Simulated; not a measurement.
# Is the response still linear at 0.3 V/Å? F-CC-F chair under graphene, AA'

The dipole of a slab grows in proportion to a weak field along its normal. Does the weak-field slope carry to a strong field?

How it was computed: unnamed code, plane waves with PAW datasets (the program's set soft_2), PBE-D3(BJ); atoms held at their relaxed places, 18 Å of vacuum, dipole correction, cell area 5.51 Å², 24×24 k-points, smearing 0.02585 eV. Without field the slab has no gap over 0.05 eV.

```
  run  field (V/Å)  dipole (e·Å)
run 1        −0.05      −0.00900
run 2         0.00       0.00147
run 3         0.05       0.01222
run 4         0.10       0.02306
run 5         0.30             ?
```

Q: Estimate the withheld value from the rows shown.

A least-squares line through the 4 rows shown has slope 0.213860 and intercept 0.001591; no row lies more than 0.00012 e·Å off it. A perfect conductor with that slope would be 180.95 × 0.21386 / 5.51 = 7.02 Å thick. At 0.30 it gives 0.213860 × 0.30 + 0.001591 = 0.06575 e·Å, beyond the rows fitted. Rounding and scatter of the rows alone allow about ±0.00044 e·Å there.

The run itself gives 0.06322 e·Å: a miss of −0.00253 e·Å. That is 3.9 % of the induced dipole, a departure from the straight line.

**Limits.** Ions are held, so this is the electronic response. Of the series that stay linear within 1 %, this collection keeps about one in seven, and it keeps all that bend. With a small gap or none the response hangs on mesh and smearing, which were not varied here.

Measured cost of this study's runs, whether or not they are used above (C2F, 6 atoms), all on 4 threads of Arm Neoverse N1, shared host:

| run | level | k-mesh | cutoff | runs | wall time |
| --- | --- | --- | --- | --- | --- |
| cell relaxation | PBE-D3(BJ) | 18×18×1 | 420 eV | 1 | 80 s |
| SCF, bands and DOS | PBE-D3(BJ) | 24×24×1 | 420 eV | 2 | 36 to 37 s each |
| SCF and bands | PBE-D3(BJ) | 24×24×1 | 420 eV | 4 | 17 to 18 s each |
| relaxation of atoms | PBE-D3(BJ) | 18×18×1 | 420 eV | 2 | 18 to 19 s each |
| SCF | LDA | 12×12×1 | 420 eV | 2 | 4.5 s each |
| SCF | PBE | 12×12×1 | 420 eV | 2 | 4.6 s each |
| SCF | r2SCAN | 12×12×1 | 500 eV | 2 | 12 s each |
| SCF | HSE06 | 12×12×1 | 420 eV | 2 | 62 to 64 s each |

[Logs are printed without paths, hosts, clocks, repeated set-up lines and the standing remarks that a program may print on its own settings, such as how far it seeks lower states.]
